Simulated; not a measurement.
# Magnetic state of Pt/1 ML Fe on Pt(001), 2 substrate layers from several starts

A self-consistent run ends on one state, which hangs on the start. Several orders of Pt/1 ML Fe on Pt(001), 2 substrate layers are therefore started and their energies compared.

Calculated with an electronic-structure code; PBEsol; plane-wave spin-polarised DFT, collinear, PAW, self-consistent single point; PAW set soft_1.

Most raw output is cut from this account.

**1. Set-up**

The cell holds 4 atoms: 3 Pt and 1 Fe. Its edges and angles: a = 2.773 Å, b = 2.773 Å, c = 19.516 Å, α = 90.0°, β = 90.0°, γ = 90.0°. pseudomorphic film on the measured substrate lattice, hard-sphere layer spacings, unrelaxed, 14 A of vacuum. Vacuum lies along c.

**2. Run 1 (ferro +)**

A self-consistent run from these starting moments shows which magnetic state they lead to.

All moments start parallel, the simplest order.

File input.yaml:

```yaml
crystal:
  lattice:
    - [2.773131, 0.0, 0.0]
    - [0.0, 2.773131, 0.0]
    - [0.0, 0.0, 19.515717]
  atoms:
    - { symbol: Pt, position: [0.0, 0.0, 0.358685] }
    - { symbol: Pt, position: [0.5, 0.5, 0.459163] }
    - { symbol: Fe, position: [0.0, 0.0, 0.550239], spin: 2.8 }
    - { symbol: Pt, position: [0.5, 0.5, 0.641315] }
magnetization:
  spin_polarized: true
kpoints:
  mp_grid: { grid: [12, 12, 1] }
hamiltonian:
  xc: pbesol
  pseudopotentials: { kind: paw, paw: { folder: soft_1 }, xc_functional: pbe }
scf:
  occupations: { method: fermi_dirac, width: 0.15 }
  lower_state_search: "off"
checkpoint:
  write: ground.run
  compress: false
  write_wavefunctions: false
  write_every: 100000
output:
  write_density: true
  write_potential: true
  elf: true
  volumetric_format: npy
```

Launch:

```sh
$ dft run input.yaml --threads 4 --pin off --max-ram 8192MiB --backend cpu --events-out ev --progress --plain --runs-dir out
```

The job ended after 16 s (4 threads of Arm Neoverse V2, shared host; peak memory 0.69 GiB).

Site moment by atom:

```csv
atom,site moment (μB)
Pt1,-0.01
Pt2,0.26
Fe3,3.02
Pt4,0.34
```

The run ends ferromagnetic, with moments up to 3.02 μB.

Spin density in the ca plane at fractional y = 0.000, with atoms of Pt and Fe within 0.2 Å of it.

Ten even steps from '0' (0.0 e/Å³) to '9' (4.8 e/Å³), each cell a mean:
```
00000000000000000000000266200000000000000000
00000000000000000000000011000000000000000000
00000000000000000000000000000000000000000000
00000000000000000000000000000000000000000000
00000000000000000000000000000000000000000000
00000000000000000000000000000000000000000000
00000000000000000000000144100000000000000000
00000000000000000000000399300000000000000000
```
Columns run along c (16.0 Å, from fractional 0.09 to 0.91 of the cell), rows up along a (2.8 Å). Atoms in or near the plane, at fractional coordinates: Pt at (0.36, 0.00), Fe at (0.55, 0.00).

Valence density in the ca plane at fractional y = 0.000, with atoms of Pt and Fe within 0.2 Å of it. It is the smooth field of the valence electrons, not physical close to the nuclei.

Ten steps, logarithmic in the rise over the least value, from '0' (0 e/Å³) to '9' (23 e/Å³), each cell a mean:
```
00000000000257875311112699621100000000000000
00000000000135664211111366311111000000000000
00000000000013332111111122111111000000000000
00000000000011221111211111111211000000000000
00000000000012221111111111111111000000000000
00000000000124553211111244211111000000000000
00000000000146775211112588521110000000000000
00000000000257886311112799721100000000000000
```
Columns run along c (16.0 Å, from fractional 0.09 to 0.91 of the cell), rows up along a (2.8 Å). Atoms in or near the plane, at fractional coordinates: Pt at (0.36, 0.00), Fe at (0.55, 0.00).

ELF in the ca plane at fractional y = 0.000, with atoms of Pt and Fe within 0.2 Å of it. It is the smooth field of the valence electrons, not physical close to the nuclei.

Values, 5 rows by 16 columns, each cell a mean:
```
0.00 0.00 0.02 0.14 0.42 0.55 0.29 0.18 0.34 0.43 0.20 0.16 0.06 0.01 0.00 0.00
0.00 0.00 0.01 0.11 0.29 0.33 0.24 0.27 0.22 0.20 0.28 0.25 0.09 0.01 0.00 0.00
0.00 0.00 0.01 0.09 0.27 0.27 0.24 0.29 0.26 0.23 0.30 0.28 0.11 0.01 0.00 0.00
0.00 0.00 0.01 0.12 0.33 0.42 0.25 0.25 0.23 0.24 0.25 0.22 0.08 0.01 0.00 0.00
0.00 0.00 0.02 0.14 0.45 0.57 0.30 0.16 0.41 0.53 0.18 0.14 0.05 0.01 0.00 0.00
```
Columns run along c (16.0 Å, from fractional 0.09 to 0.91 of the cell), rows up along a (2.8 Å). Atoms in or near the plane, at fractional coordinates: Pt at (0.36, 0.00), Fe at (0.55, 0.00).

**3. Start 2: antiferro q=(1/2,1/2,0) +−**

Wavevectors q are in fractions of the reciprocal vectors of the first cell as typed.

Opposed moments come next; the k mesh has the same density, so that energies compare.

The cell is doubled to 8 atoms to hold this order.

input.yaml, the sections that differ from step 2:

```yaml
crystal:
  lattice:
    - [5.546262, 0.0, 0.0]
    - [2.773131, 2.773131, 0.0]
    - [0.0, 0.0, 19.515717]
  atoms:
    - { symbol: Pt, position: [0.0, 0.0, 0.358685] }
    - { symbol: Pt, position: [0.5, 0.0, 0.358685] }
    - { symbol: Pt, position: [0.0, 0.5, 0.459163] }
    - { symbol: Pt, position: [0.5, 0.5, 0.459163] }
    - { symbol: Fe, position: [0.0, 0.0, 0.550239], spin: 2.8 }
    - { symbol: Fe, position: [0.5, 0.0, 0.550239], spin: -2.8 }
    - { symbol: Pt, position: [0.0, 0.5, 0.641315] }
    - { symbol: Pt, position: [0.5, 0.5, 0.641315] }
kpoints:
  mp_grid: { grid: [6, 12, 1] }
# magnetization, hamiltonian, scf, checkpoint: as in step 2
# output: removed
```

Run time: 15 s. Hardware: 4 threads; peak memory 1.1 GiB.

Site moment by atom:

| atom | site moment (μB) |
| --- | --- |
| Pt1 | -0.06 |
| Pt2 | 0.06 |
| Pt3 | 0.00 |
| Pt4 | 0.00 |
| Fe5 | 3.01 |
| Fe6 | -3.01 |
| Pt7 | 0.00 |
| Pt8 | 0.00 |

The run ends antiferromagnetic, with moments up to 3.01 μB, 15.6 meV an atom above the first run in free energy.

**4. Order 3, typed as antiferro q=(0,1/2,0) +−**

The density is converged from the given moments; the state reached depends on that start.

This order needs a doubled cell of 8 atoms.

This run holds the same structure in another cell (a 5.546 → 2.773 Å, b 3.922 → 5.546 Å, γ 45.0 → 90.0°).

input.yaml, the sections that differ from step 3:

```yaml
crystal:
  lattice:
    - [2.773131, 0.0, 0.0]
    - [0.0, 5.546262, 0.0]
    - [0.0, 0.0, 19.515717]
  atoms:
    - { symbol: Pt, position: [0.0, 0.0, 0.358685] }
    - { symbol: Pt, position: [0.0, 0.5, 0.358685] }
    - { symbol: Pt, position: [0.5, 0.25, 0.459163] }
    - { symbol: Pt, position: [0.5, 0.75, 0.459163] }
    - { symbol: Fe, position: [0.0, 0.0, 0.550239], spin: 2.8 }
    - { symbol: Fe, position: [0.0, 0.5, 0.550239], spin: -2.8 }
    - { symbol: Pt, position: [0.5, 0.25, 0.641315] }
    - { symbol: Pt, position: [0.5, 0.75, 0.641315] }
kpoints:
  mp_grid: { grid: [12, 6, 1] }
# magnetization, hamiltonian, scf, checkpoint: as in step 3
```

Elapsed: 24 s, on 4 threads; peak memory 1.3 GiB; 93 s of CPU time.

Site moment by atom:

```csv
atom,site moment (μB)
Pt1,0.05
Pt2,-0.05
Pt3,0.00
Pt4,0.00
Fe5,3.01
Fe6,-3.01
Pt7,0.00
Pt8,0.00
```

The run ends antiferromagnetic, with moments up to 3.01 μB, 17.7 meV an atom above the first run in free energy.

**5. Energies of the orders**

Lowest of the starts tried; no proof of the ground state. Ranking, by row:

```csv
typed order,final state,order kept,energy over the lowest (meV an atom),energy (meV a magnetic atom),largest moment (μB),net moment (μB a cell),atoms
ferro +,ferromagnetic,yes,0,0,3.023,3.653,4
"antiferro q=(1/2,1/2,0) +-",antiferromagnetic,yes,15.55,62.22,3.015,0,8
"antiferro q=(0,1/2,0) +-",antiferromagnetic,yes,17.75,70.99,3.011,0,8
```

**6. Check by the couplings**

Couplings from a run on the lowest state (constrained moments), the nearest shells, then any above a tenth of the largest J:

```csv
pair,distance (Å),mean J (meV),range within the shell (meV)
Fe–Fe,2.77,9.47,0
Fe–Fe,3.92,5.97,0
Fe–Fe,5.55,-2.63,0
Fe–Fe,6.20,-0.483,0
Fe–Fe,7.84,-0.130,0
```

With E = −Σ J e·e over ordered pairs, summed pair by pair out to 8.32 Å, the orders cost (meV a magnetic atom):

```
               typed order  self-consistent  from the couplings
                   ferro +              0.0                 0.0
antiferro q=(1/2,1/2,0) +-             62.2                69.4
  antiferro q=(0,1/2,0) +-             71.0                82.4
```

**7. What came out**

```json
{"lowest state found": "ferromagnetic (typed ferro +)", "largest site moment in that state": "3.02 μB", "net moment a cell in that state": "3.65 μB", "next state": "antiferromagnetic, 62.2 meV a magnetic atom higher"}
```

What this shows: Of the runs that finished, the ferromagnetic state from the start «ferro +» lies lowest, with moments up to 3.02 μB, 62 meV a magnetic atom below the next, an antiferromagnetic state. The moments on Fe change by no more than 1 % between the orders, so they keep their size. The couplings rank the orders as the self-consistent runs do; the largest miss is 11.4 meV, on an order at 71.0 meV.

What this leaves open: Only free energies at a smearing of 0.15 eV are compared; with states at the Fermi level the differences shift at zero width. Only 3 distinct end states were reached, which is no proof of the ground state: further patterns and wavevectors are not in the ranking. The self-consistent state leaves out spin–orbit coupling, though moments sit on 4d or 5d atoms. The program's own search for lower states was off in the run that this rests on.

[Logs and program files are shortened in this print: banners, set-up blocks, solver, clock and traceback lines can be left out without a mark of their own.]

[Logs are printed without paths, hosts, clocks, repeated set-up lines and the standing remarks that a program may print on its own settings, such as how far it seeks lower states.]

[Hosts, paths, dates, database ids (printed as entryN), source tags and the programs' standing remarks are cut or masked in the printed files.]

[Where a cell is said to come from a database of computed structures, the database is the Materials Project.]
